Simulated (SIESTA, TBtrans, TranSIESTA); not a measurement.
# Transport through 3 layers of Al in Ag(111), on the host's in-plane sites, part 2 of 3

A study of how the conductance of 3 layers of Al in Ag(111), on the host's in-plane sites changes with the level of theory. The current runs along the third cell vector; the first and last atoms are layers of the leads.

SIESTA 5.4.2, TranSIESTA 5.4.2 and TBtrans 5.4.2; PBE, numerical atomic orbitals (DZP), PseudoDojo norm-conserving files converted to PSML; other levels are named step by step (the session's first sound run).

So far. Step 2 (One principal layer of the lead): SIESTA lists orbital radii in bohr. The longest on the lead's atoms, 6.90 bohr, is 3.65 Å, so two such orbitals overlap up to 7.30 Å; the nearest atoms of layers two apart are 9.73 Å apart. The projectors of the pseudopotentials let the Hamiltonian reach a little farther than the overlap. Step 3 (The junction at zero bias, case PBE, DZP): The open region is not held to a fixed charge; it ends 0.0023 electron under neutrality, which is small.

## Step 4: T(E) at 0 V, case PBE, DZP

This step: PBE, numerical atomic orbitals (DZP), PseudoDojo norm-conserving files converted to PSML; open system by non-equilibrium Green functions (TBtrans 5.4.2).

T(E) comes from the Green function of the saved Hamiltonian with both leads attached, energy by energy.

The input, TBT.fdf:

```
TS.Voltage 0 eV
%block TBT.k
  18 0 0 0.0
  0 18 0 0.0
  0 0 1 0.0
%endblock TBT.k
%block TBT.Contour.line
  from -1.02 eV to 1.02 eV
  delta 0.04 eV
  method mid-rule
%endblock TBT.Contour.line
TBT.T.Bulk true
TBT.DOS.Gf true
TBT.T.Eig 0
TBT.Elecs.Eta 0.0001 eV
%include DEV.fdf
```

The run is started by

```sh
$ OMP_NUM_THREADS=1 mpirun -n 4 tbtrans TBT.fdf > dzp.tbt0.out
```

Output:

```text
[set-up: chosen lines alone; mixer, timer, moment and ruler lines and repeats of a warning are left out throughout]
                           *  WELCOME TO TBtrans  *
reinit: Reading from file TBT.fdf
reinit: System Label: DEV
tbt: Number of transport k-points = 164
tbt: Electronic temperature (reference)             =  300.0000 K
tbt: No applied bias
tbt:           >> Electrodes <<
tbt: >> Left
tbt:   Chemical shift                               =    0.000000 eV
tbt:   Electronic temperature                       =  300.000000 K
tbt:   Electrode self-energy imaginary Eta          =  0.1000E-03 eV
tbt: >> Right
tbt:   Chemical shift                               =    0.000000 eV
tbt:   Electronic temperature                       =  300.000000 K
tbt:   Electrode self-energy imaginary Eta          =  0.1000E-03 eV
ts:              >> TBtrans contour <<
 Left principal cell is perfect!
 Right principal cell is perfect!
Region (9): [A]-device
  [ 4 -- 12 ]
  [ 1 -- 3 ]
  [ 4 -- 6 ]
  [ 13 -- 15 ]
  [ 10 -- 12 ]
Region (4): [TRI] device region
tbt: [memory] sum of electrode and sparse: 5.806 MB
tbt: Estimated file size of DEV.TBT.nc: 8.625 MB
[...]
Currents (ensure entire Fermi function window):
Left -> Right, V [V] / I [A]:  0.00000     V /  0.00000     A
Left -> Right, V [V] / P [W]:  0.00000     V /  0.00000     W
```

The job ended after 56 s (4 MPI ranks of Arm Neoverse V1, shared host; peak memory 0.18 GiB).

Numbers from this step:

```yaml
transmission_at_the_fermi_level: 0.6479
open_channels_of_the_lead: 0.8053
conductance: 0.6468 G₀
conductance_per_area: 6.72e14 S/m²
thermopower: -1.634 μV/K
```

One spin. The transmission by energy, zero at the Fermi level:

energy (eV), transmission and a bar from the least value:
```
   -1.000      0.521 
   -0.960      0.525 #
   -0.880      0.529 #
   -0.840      0.531 #
   -0.800      0.534 ##
   -0.720      0.536 ##
   -0.680      0.538 ##
   -0.640      0.540 ###
   -0.560      0.543 ###
   -0.520      0.561 #####
   -0.440      0.582 ########
   -0.400      0.593 ##########
   -0.360      0.600 ###########
   -0.280      0.610 ############
   -0.240      0.614 #############
   -0.200      0.619 #############
   -0.120      0.627 ##############
   -0.080      0.633 ###############
   -0.040      0.641 ################
    0.000      0.648 #################
    0.040      0.653 ##################
    0.080      0.657 ###################
    0.120      0.660 ###################
    0.200      0.664 ###################
    0.240      0.666 ####################
    0.280      0.669 ####################
    0.360      0.676 #####################
    0.400      0.679 ######################
    0.440      0.684 ######################
    0.520      0.691 #######################
    0.560      0.693 #######################
    0.640      0.712 ##########################
    0.680      0.726 ############################
    0.720      0.735 #############################
    0.760      0.741 ##############################
    0.800      0.739 ##############################
    0.840      0.729 ############################
    0.880      0.713 ##########################
    0.960      0.681 ######################
    1.000      0.673 #####################
```

At the mean Fermi level; k in fractions of b1, b2. Transmission by k, the first 40 of 164 rows:

```csv
k1,k2,weight,t
-0.4444,-2.09e-17,0.006173,0.8073
-0.3889,2.33e-17,0.006173,0.6899
-0.3333,-3.27e-18,0.006173,0.9072
-0.2778,1.98e-18,0.006173,0.9028
-0.2222,-1.04e-17,0.006173,0.8629
-0.1667,-1.64e-18,0.006173,0.7575
-0.1111,-5.22e-18,0.006173,0.5195
-0.05556,-2.61e-18,0.006173,1.15e-7
0,0,0.003086,8.05e-9
0.5,2.97e-17,0.003086,0.2803
-0.4444,0.05556,0.006173,0.4575
-0.3889,0.05556,0.006173,0.7649
-0.3333,0.05556,0.006173,0.9724
-0.2778,0.05556,0.006173,0.9841
-0.2222,0.05556,0.006173,0.8906
-0.1667,0.05556,0.006173,0.8312
-0.1111,0.05556,0.006173,0.6942
-0.05556,0.05556,0.006173,0.4128
0,0.05556,0.006173,1.15e-7
0.05556,0.05556,0.006173,1.15e-7
0.1111,0.05556,0.006173,0.4128
0.1667,0.05556,0.006173,0.6942
0.2222,0.05556,0.006173,0.8312
0.2778,0.05556,0.006173,0.8906
0.3333,0.05556,0.006173,0.9839
0.3889,0.05556,0.006173,0.9723
0.4444,0.05556,0.006173,0.7649
0.5,0.05556,0.006173,0.4573
-0.4444,0.1111,0.006173,7.83e-12
-0.3889,0.1111,0.006173,0.7258
-0.3333,0.1111,0.006173,0.641
-0.2778,0.1111,0.006173,0.9067
-0.2222,0.1111,0.006173,0.8989
-0.1667,0.1111,0.006173,0.8815
-0.1111,0.1111,0.006173,0.8167
-0.05556,0.1111,0.006173,0.6942
0,0.1111,0.006173,0.5195
0.05556,0.1111,0.006173,0.4128
0.1111,0.1111,0.006173,0.5196
0.1667,0.1111,0.006173,0.6942
```

Mulliken DOS an atom, one spin over height of the atomic layer and energy from the Fermi level.

Ten even steps from '0' (0.060 states/eV) to '9' (0.319 states/eV), each cell a mean:
```
221686122
222898222
332787233
431545134
221333122
110333011
110333011
110323011
110222011
220232022
220232022
220242022
220222022
220222022
220232022
210232012
210111012
110121011
100111001
110010011
110000011
110000011
```
Columns: height of the atomic layer (Å) from 8.39 to 27.0; rows upwards: energy from the Fermi level (eV) from -1 to 1.

One spin. Open channels of the lead against energy, zero at the Fermi level:

```csv
energy (eV),open channels of the lead
-1.000,0.670
-0.920,0.670
-0.880,0.670
-0.800,0.670
-0.720,0.670
-0.640,0.670
-0.600,0.670
-0.520,0.707
-0.440,0.744
-0.360,0.781
-0.320,0.818
-0.240,0.824
-0.160,0.824
-0.120,0.824
-0.040,0.824
0.000,0.805
0.040,0.805
0.120,0.805
0.160,0.805
0.240,0.805
0.320,0.805
0.360,0.805
0.440,0.805
0.520,0.805
0.600,0.805
0.640,0.842
0.720,0.879
0.800,0.879
0.880,0.879
0.920,0.879
1.000,0.879
```

One spin; device region. Table of density of states, device by energy, zero at the Fermi level; read off at these points:

```csv
energy (eV),"density of states, device (states/eV)"
-1.000,0.720
-0.920,0.723
-0.800,0.744
-0.720,0.748
-0.600,0.994
-0.520,0.866
-0.440,0.960
-0.360,1.18
-0.320,1.04
-0.240,0.991
-0.160,1.00
-0.040,1.09
0.000,1.08
0.040,1.05
0.160,0.996
0.240,0.980
0.320,0.971
0.440,1.03
0.520,1.04
0.600,1.03
0.720,1.57
0.760,1.70
0.800,1.56
0.920,1.61
1.000,1.36
```

The conductance is 0.647 G0. By hand: With G0 = 2e²/h = 77.48 µS, G = 0.647 × 77.48 µS = 50.1 µS, a resistance of 20.0 kΩ a cell. Mott's formula S = −(π²k²T/3e) d ln T/dE has the factor 7.33 µV/K × eV at 300 K; T(−0.05 eV) = 0.6387 and T(+0.05 eV) = 0.6541 give a slope of 0.237 per eV and S ≈ -1.74 µV/K, against -1.63 from the full integral. Per area that is a resistance of 0.00149 Ω µm², or 0.302 fΩ m² once the contact resistance of the lead's 0.8113 channels (thermal mean) is taken off.

## Step 5: Self-consistent junction, 0 V, case basis SZ

This step: PBE, numerical atomic orbitals (SZ), PseudoDojo norm-conserving files converted to PSML; open system by non-equilibrium Green functions (TranSIESTA 5.4.2).

Changed here: basis SZ. A smaller basis is cheaper as a rule and a larger one more complete; the conductance shows what that is worth. The electrode was run again at this level first.

The input, DEV.fdf:

```
SystemLabel DEV
NumberOfAtoms 15
NumberOfSpecies 2
%block ChemicalSpeciesLabel
  1 47 Ag
  2 13 Al
%endblock ChemicalSpeciesLabel
LatticeConstant 1.0 Ang
%block LatticeVectors
  2.934493 0.000000 0.000000
  1.467247 2.541346 0.000000
  0.000000 0.000000 35.383494
%endblock LatticeVectors
AtomicCoordinatesFormat Ang
%block AtomicCoordinatesAndAtomicSpecies
  0.000000 0.000000 1.198002 1
  1.467247 0.847115 3.594005 1
  2.934493 1.694230 5.990009 1
  0.000000 0.000000 8.386013 1
  1.467247 0.847115 10.782016 1
  2.934493 1.694230 13.178020 1
  0.000000 0.000000 15.481263 2
  1.467247 0.847115 17.691747 2
  2.934493 1.694230 19.902230 2
  0.000000 0.000000 22.205474 1
  1.467247 0.847115 24.601478 1
  2.934493 1.694230 26.997481 1
  0.000000 0.000000 29.393485 1
  1.467247 0.847115 31.789488 1
  2.934493 1.694230 34.185492 1
%endblock AtomicCoordinatesAndAtomicSpecies
XC.Functional GGA
XC.Authors PBE
PAO.BasisSize SZ
PAO.EnergyShift 0.01 Ry
PAO.SplitNorm 0.15
Mesh.Cutoff 300 Ry
ElectronicTemperature 300 K
Spin non-polarized
MaxSCFIterations 200
SCF.MustConverge true
SCF.DM.Tolerance 0.002
SCF.H.Tolerance 0.03 eV
TS.SCF.DM.Tolerance 0.0001
TS.SCF.H.Tolerance 2.205e-04 Ry
SCF.Mixer.Method Pulay
SCF.Mixer.Weight 0.05
SCF.Mixer.History 10
WriteMullikenPop 1
%block kgrid.MonkhorstPack
  10 0 0 0.0
  0 10 0 0.0
  0 0 2 0.0
%endblock kgrid.MonkhorstPack
%block TS.Elecs
  Left
  Right
%endblock TS.Elecs
%block TS.Elec.Left
  HS ELEC.TSHS
  DM-init bulk
  chemical-potential Left
  semi-inf-direction -A3
  electrode-position 1
  bulk true
  Eta 0.0001 eV
  Out-of-core true
  tbt.Out-of-core false
%endblock TS.Elec.Left
%block TS.Elec.Right
  HS ELEC.TSHS
  DM-init bulk
  chemical-potential Right
  semi-inf-direction +A3
  electrode-position end -1
  bulk true
  Eta 0.0001 eV
  Out-of-core true
  tbt.Out-of-core false
%endblock TS.Elec.Right
%block TS.ChemPots
  Left
  Right
%endblock TS.ChemPots
%block TS.ChemPot.Left
  mu V/2
  contour.eq
    begin
      C-Left
      T-Left
    end
%endblock TS.ChemPot.Left
%block TS.Contour.C-Left
  part circle
  from -110.0 eV + V/2 to -10 kT + V/2
  points 40
  method g-legendre
%endblock TS.Contour.C-Left
%block TS.Contour.T-Left
  part tail
  from prev to inf
  points 10
  method g-fermi
%endblock TS.Contour.T-Left
%block TS.ChemPot.Right
  mu -V/2
  contour.eq
    begin
      C-Right
      T-Right
    end
%endblock TS.ChemPot.Right
%block TS.Contour.C-Right
  part circle
  from -110.0 eV - V/2 to -10 kT - V/2
  points 40
  method g-legendre
%endblock TS.Contour.C-Right
%block TS.Contour.T-Right
  part tail
  from prev to inf
  points 10
  method g-fermi
%endblock TS.Contour.T-Right
TS.Elecs.Neglect.Principal true
TS.Contours.Eq.Pole 2.5 eV
%block TS.Contours.nEq
  neq
%endblock TS.Contours.nEq
%block TS.Contour.nEq.neq
  part line
  from -|V|/2 - 5 kT to |V|/2 + 5 kT
  delta 0.02 eV
  method mid-rule
%endblock TS.Contour.nEq.neq
Diag.ParallelOverK true
SaveElectrostaticPotential true
DM.UseSaveDM true
SolutionMethod transiesta
TS.Voltage 0 eV
TS.SCF.dQ.Converge false
TS.Contours.nEq.Eta 0.005 eV
```

The run is started by

```sh
$ OMP_NUM_THREADS=1 mpirun -n 4 siesta DEV.fdf > sz.scf0.out
```

Output:

```text
[...]
initatomlists: Number of atoms, orbitals, and projectors:     15   132   270
siesta: k-grid: Number of k-points = 116
ts: Voltage                                         =    0.0000 Volts
Attempting to read DM, EDM from TSDE file... Failed...
Attempting to read DM from file... Failed...
InitMesh: MESH = 30 x 30 x 384 = 345600
[...]
iscf     Eharris(eV)        E_KS(eV)     FreeEng(eV)     dDmax    Ef(eV) dHmax(eV)
[...]
ts-scf:   13   -59315.907808   -59315.909373   -59315.909373  0.001695  0.975727  0.231282
[...]
ts-scf:   15   -59315.908635   -59315.908900   -59315.908900  0.000126  0.975727  0.000088
ts-q:   122.986    56.973     0.019    56.973     0.019 -0.208E-02
ts-scf:   16   -59315.908898   -59315.908900   -59315.908900  0.000001  0.975727  0.000023
[...]
SCF Convergence by DM+H criterion
max |DM_out - DM_in|         :     0.0000007486
max |H_out - H_in|      (eV) :     0.0000225577
     Q(TS) - Q(dev)          :    -0.0020845729
SCF cycle converged after 16 iterations
Total charge                  [Q]  :    236.99792
Excess charge                [dQ]  : -2.08457E-03
siesta:         Total =  -50753.505636
siesta:         Fermi =       0.975727
Job completed
```

Wall time 33 s (4 MPI ranks); peak memory 0.76 GiB.

The open region is not held to a fixed charge; it ends 0.0021 electron under neutrality, which is small. The largest force on an atom between the electrode layers and over 3 Å from them is 1.2 eV/Å, so this geometry lies well off its minimum at this level.

## Step 6: T(E) at 0 V, case basis SZ

This step: PBE, numerical atomic orbitals (SZ), PseudoDojo norm-conserving files converted to PSML; open system by non-equilibrium Green functions (TBtrans 5.4.2).

TBT.fdf is that of step 4.

The run is started by

```sh
$ OMP_NUM_THREADS=1 mpirun -n 4 tbtrans TBT.fdf > sz.tbt0.out
```

Output:

```text
[set-up: chosen lines alone; mixer, timer, moment and ruler lines and repeats of a warning are left out throughout]
                           *  WELCOME TO TBtrans  *
reinit: Reading from file TBT.fdf
reinit: System Label: DEV
tbt: Number of transport k-points = 164
tbt: Electronic temperature (reference)             =  300.0000 K
tbt: No applied bias
tbt:           >> Electrodes <<
tbt: >> Left
tbt:   Chemical shift                               =    0.000000 eV
tbt:   Electronic temperature                       =  300.000000 K
[...]
tbt:   Electronic temperature                       =  300.000000 K
tbt:   Electrode self-energy imaginary Eta          =  0.1000E-03 eV
ts:              >> TBtrans contour <<
 Left principal cell is perfect!
 Right principal cell is perfect!
Region (9): [A]-device
  [ 4 -- 12 ]
  [ 1 -- 3 ]
  [ 4 -- 6 ]
  [ 13 -- 15 ]
  [ 10 -- 12 ]
Region (4): [TRI] device region
tbt: [memory] sum of electrode and sparse: 1.289 MB
tbt: Estimated file size of DEV.TBT.nc: 4.317 MB
[...]
Currents (ensure entire Fermi function window):
Left -> Right, V [V] / I [A]:  0.00000     V /  0.00000     A
Left -> Right, V [V] / P [W]:  0.00000     V /  0.00000     W
```

Wall time 12 s (4 MPI ranks); peak memory 0.17 GiB.

One spin. The transmission by energy, zero at the Fermi level:

energy (eV), transmission and a bar from the least value:
```
   -1.000      0.568 
   -0.920      0.582 ##
   -0.800      0.610 #####
   -0.720      0.647 ##########
   -0.600      0.658 ############
   -0.520      0.655 ###########
   -0.440      0.656 ###########
   -0.320      0.673 #############
   -0.240      0.682 ###############
   -0.160      0.692 ################
   -0.040      0.689 ################
    0.000      0.691 ################
    0.040      0.691 ################
    0.160      0.721 ####################
    0.240      0.735 #####################
    0.320      0.750 #######################
    0.440      0.763 #########################
    0.520      0.770 ##########################
    0.600      0.775 ###########################
    0.720      0.783 ############################
    0.800      0.784 ############################
    0.920      0.791 #############################
    0.960      0.802 ##############################
    1.000      0.786 ############################
```

The conductance is 0.692 G0, 6.9 % over that of the case PBE, DZP. Per area that is a resistance of 0.00139 Ω µm², or 0.184 fΩ m² once the contact resistance of the lead's 0.7970 channels (thermal mean) is taken off.

## Step 7: Self-consistent junction, 0 V, case periodic cell

This step: PBE, numerical atomic orbitals (DZP), PseudoDojo norm-conserving files converted to PSML; periodic run of the junction (SIESTA 5.4.2).

Changed here: periodic cell. A periodic run needs no contour and no self-energies in its cycle; at zero bias it agrees with the open one where the leads screen well.

DEV.fdf, as its differences from that of step 5:

```diff
@@ -33,3 +33,3 @@
 XC.Authors PBE
-PAO.BasisSize SZ
+PAO.BasisSize DZP
 PAO.EnergyShift 0.01 Ry
@@ -41,6 +41,4 @@
 SCF.MustConverge true
-SCF.DM.Tolerance 0.002
-SCF.H.Tolerance 0.03 eV
-TS.SCF.DM.Tolerance 0.0001
-TS.SCF.H.Tolerance 2.205e-04 Ry
+SCF.DM.Tolerance 0.0001
+SCF.H.Tolerance 0.001 eV
 SCF.Mixer.Method Pulay
@@ -138,5 +136,3 @@
 DM.UseSaveDM true
-SolutionMethod transiesta
-TS.Voltage 0 eV
-TS.SCF.dQ.Converge false
-TS.Contours.nEq.Eta 0.005 eV
+SolutionMethod diagon
+TS.HS.Save true
```

The run is started by

```sh
$ OMP_NUM_THREADS=1 mpirun -n 4 siesta DEV.fdf > periodic.scf0.out
```

Output:

```text
[...]
initatomlists: Number of atoms, orbitals, and projectors:     15   267   270
siesta: k-grid: Number of k-points = 116
Attempting to read DM from file... Failed...
InitMesh: MESH = 30 x 30 x 384 = 345600
[...]
iscf     Eharris(eV)        E_KS(eV)     FreeEng(eV)     dDmax    Ef(eV) dHmax(eV)
[...]
scf:   21   -50794.771568   -50794.771567   -50794.781172  0.000037 -2.567146  0.005423
   scf:   22   -50794.771569   -50794.771569   -50794.781178  0.000243 -2.567444  0.002224
   scf:   23   -50794.771569   -50794.771569   -50794.781179  0.000168 -2.567313  0.001433
   scf:   24   -50794.771569   -50794.771569   -50794.781179  0.000011 -2.567330  0.000639
[...]
SCF Convergence by DM+H criterion
max |DM_out - DM_in|         :     0.0000114231
max |H_out - H_in|      (eV) :     0.0006386441
SCF cycle converged after 24 iterations
siesta:         Total =  -50794.771569
siesta:         Fermi =      -2.567330
Job completed
```

The job ended after 94 s (4 MPI ranks; peak memory 0.99 GiB).

Counted from each run's Fermi level, the end layer's on-site energies lie 0.036 eV from those of the bulk electrode, a small step on average.

## Step 8: T(E) at 0 V, case periodic cell

This step: PBE, numerical atomic orbitals (DZP), PseudoDojo norm-conserving files converted to PSML; Hamiltonian of the periodic cell between leads' self-energies (TBtrans 5.4.2).

TBT.fdf, as its differences from that of step 6:

```diff
@@ -1,2 +1,3 @@
 TS.Voltage 0 eV
+TBT.HS DEV.TSHS
 %block TBT.k
```

The run is started by

```sh
$ OMP_NUM_THREADS=1 mpirun -n 4 tbtrans TBT.fdf > periodic.tbt0.out
```

Output:

```text
[set-up: chosen lines alone; mixer, timer, moment and ruler lines and repeats of a warning are left out throughout]
                           *  WELCOME TO TBtrans  *
reinit: Reading from file TBT.fdf
reinit: System Label: DEV
tbt: Number of transport k-points = 164
tbt: Electronic temperature (reference)             =  300.0000 K
tbt: No applied bias
tbt:           >> Electrodes <<
tbt: >> Left
tbt:   Chemical shift                               =    0.000000 eV
tbt:   Electronic temperature                       =  300.000000 K
[...]
tbt:   Electronic temperature                       =  300.000000 K
tbt:   Electrode self-energy imaginary Eta          =  0.1000E-03 eV
ts:              >> TBtrans contour <<
 Left principal cell is perfect!
 Right principal cell is perfect!
Region (9): [A]-device
  [ 4 -- 12 ]
  [ 1 -- 3 ]
  [ 4 -- 6 ]
  [ 13 -- 15 ]
  [ 10 -- 12 ]
Region (4): [TRI] device region
tbt: [memory] sum of electrode and sparse: 5.806 MB
tbt: Estimated file size of DEV.TBT.nc: 8.625 MB
[...]
Currents (ensure entire Fermi function window):
Left -> Right, V [V] / I [A]:  0.00000     V /  0.00000     A
Left -> Right, V [V] / P [W]:  0.00000     V /  0.00000     W
```

Wall time 55 s (4 MPI ranks); peak memory 0.2 GiB.

One spin. The transmission by energy, zero at the Fermi level:

```csv
energy (eV),transmission
-1.000,0.521
-0.960,0.525
-0.880,0.529
-0.840,0.531
-0.800,0.533
-0.720,0.536
-0.680,0.537
-0.640,0.539
-0.560,0.544
-0.520,0.556
-0.440,0.578
-0.400,0.589
-0.360,0.597
-0.280,0.606
-0.240,0.611
-0.200,0.615
-0.120,0.624
-0.080,0.629
-0.040,0.636
0.000,0.645
0.040,0.651
0.080,0.656
0.120,0.659
0.200,0.664
0.240,0.666
0.280,0.669
0.360,0.675
0.400,0.677
0.440,0.681
0.520,0.689
0.560,0.691
0.640,0.706
0.680,0.719
0.720,0.729
0.800,0.742
0.840,0.735
0.880,0.720
0.960,0.684
1.000,0.673
```

The conductance is 0.644 G0, within 0.5 % of that of the case PBE, DZP. Per area that is a resistance of 0.00150 Ω µm², or 0.309 fΩ m² once the contact resistance of the lead's 0.8113 channels (thermal mean) is taken off.

(Continued in part 3 of 3.)

[Logs are printed without paths, hosts, clocks, repeated set-up lines and the standing remarks that a program may print on its own settings, such as how far it seeks lower states.]

[Hosts, paths, dates, database ids (printed as entryN), source tags and the programs' standing remarks are cut or masked in the printed files.]

[The hand estimate by Mott's formula is printed only where it lies within 25 % of the full integral.]
